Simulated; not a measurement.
Entries from a set of simulations; values are calculated unless marked as measured. Some values are withheld and marked by numbers in brackets.

```cif
data_al
_symmetry_space_group_name_H-M 'P 1'
_symmetry_Int_Tables_number 1
_cell_length_a 4.0500
_cell_length_b 6.4036
_cell_length_c 25.9651
_cell_angle_alpha 90.000
_cell_angle_beta 90.000
_cell_angle_gamma 90.000
_cell_volume 673.39
loop_
_atom_site_label
_atom_site_type_symbol
_atom_site_fract_x
_atom_site_fract_y
_atom_site_fract_z
_atom_site_occupancy
Al1 Al 0.50000 0.90000 0.32736 1
Al2 Al 0.00000 0.20000 0.35203 1
Al3 Al 0.50000 0.50000 0.37669 1
Al4 Al 0.00000 0.80000 0.40135 1
Al5 Al 0.50000 0.10000 0.42601 1
Al6 Al 0.00000 0.39966 0.45082 1
Al7 Al 0.50000 0.69347 0.47610 1
Al8 Al 0.00000 0.99151 0.49994 1
Al9 Al 0.50000 0.28943 0.52525 1
Al10 Al 0.00000 0.58189 0.55156 1
Al11 Al 0.50000 0.87906 0.57343 1
Al12 Al 0.00000 0.18340 0.59868 1
Al13 Al 0.50000 0.48001 0.62835 1
Al14 Al 0.00000 0.78296 0.64979 1
Al15 Al 0.50000 0.07079 0.66791 1
_calc_subject 'Simulated STM of Al(310)'
_calc_method 'plane-wave DFT, PBE, built-in PAW; Tersoff-Hamann images (and 1 further level or step)'
_calc_program 'unnamed code'
_calc_settings_of_one_run 'cutoff 420 eV, 16×10×1 k-mesh, Fermi-Dirac occupations, smearing width 0.05 eV, surface Al(310), biases (-0.3, -1, -2, 0.3, 1, 2) V, heights (2.5, 4) Å'
_calc_cost '4 runs, 7.8 min in all on 2 threads of Arm Neoverse N1, shared host (the runs of this entry)'
_calc_notes 'The program’s warnings: xc potential rough in thin density. The in-plane cell was held at the value typed in, not relaxed.'
_calc_work_function '4.18 eV'
_calc_filled_states_sample_bias_minus_0p3_v_setpoint_the_mean_density_at_2p5_a 'corrugation 1.3 Å, highest over Al'
_calc_filled_states_sample_bias_minus_0p3_v_setpoint_the_mean_density_at_4_a '[1]'
_calc_filled_states_sample_bias_minus_1_v_setpoint_the_mean_density_at_2p5_a 'corrugation 1.2 Å, highest over Al'
_calc_filled_states_sample_bias_minus_1_v_setpoint_the_mean_density_at_4_a 'corrugation 0.86 Å, highest over Al'
_calc_filled_states_sample_bias_minus_2_v_setpoint_the_mean_density_at_2p5_a 'corrugation 1.2 Å, highest over Al'
_calc_filled_states_sample_bias_minus_2_v_setpoint_the_mean_density_at_4_a 'corrugation 0.78 Å, highest over Al'
_calc_empty_states_sample_bias_plus_0p3_v_setpoint_the_mean_density_at_2p5_a 'corrugation 1.3 Å, highest over Al'
_calc_empty_states_sample_bias_plus_0p3_v_setpoint_the_mean_density_at_4_a 'corrugation 0.81 Å, highest over Al'
_calc_empty_states_sample_bias_plus_1_v_setpoint_the_mean_density_at_2p5_a 'corrugation 1.2 Å, highest over Al'
_calc_empty_states_sample_bias_plus_1_v_setpoint_the_mean_density_at_4_a 'corrugation 0.86 Å, highest over Al'
_calc_empty_states_sample_bias_plus_2_v_setpoint_the_mean_density_at_2p5_a 'corrugation 1.1 Å, highest over Al'
_calc_empty_states_sample_bias_plus_2_v_setpoint_the_mean_density_at_4_a 'corrugation 0.56 Å, highest over Al'
```

**Question.** What are the withheld values?

[1] filled states, sample bias -0.3 V, setpoint the mean density at 4 Å (Al(310)): corrugation 0.93 Å, highest over Al. Between 3 and 5 Å the density falls as exp(−2κz) with κ from 0.93 to 1.23 Å⁻¹, so the current drops by a factor of 6.5 to 12 per ångström.

[Logs are printed without paths, hosts, clocks, repeated set-up lines and the standing remarks that a program may print on its own settings, such as how far it seeks lower states.]

[Hosts, paths, dates, database ids (printed as entryN), source tags and the programs' standing remarks are cut or masked in the printed files.]
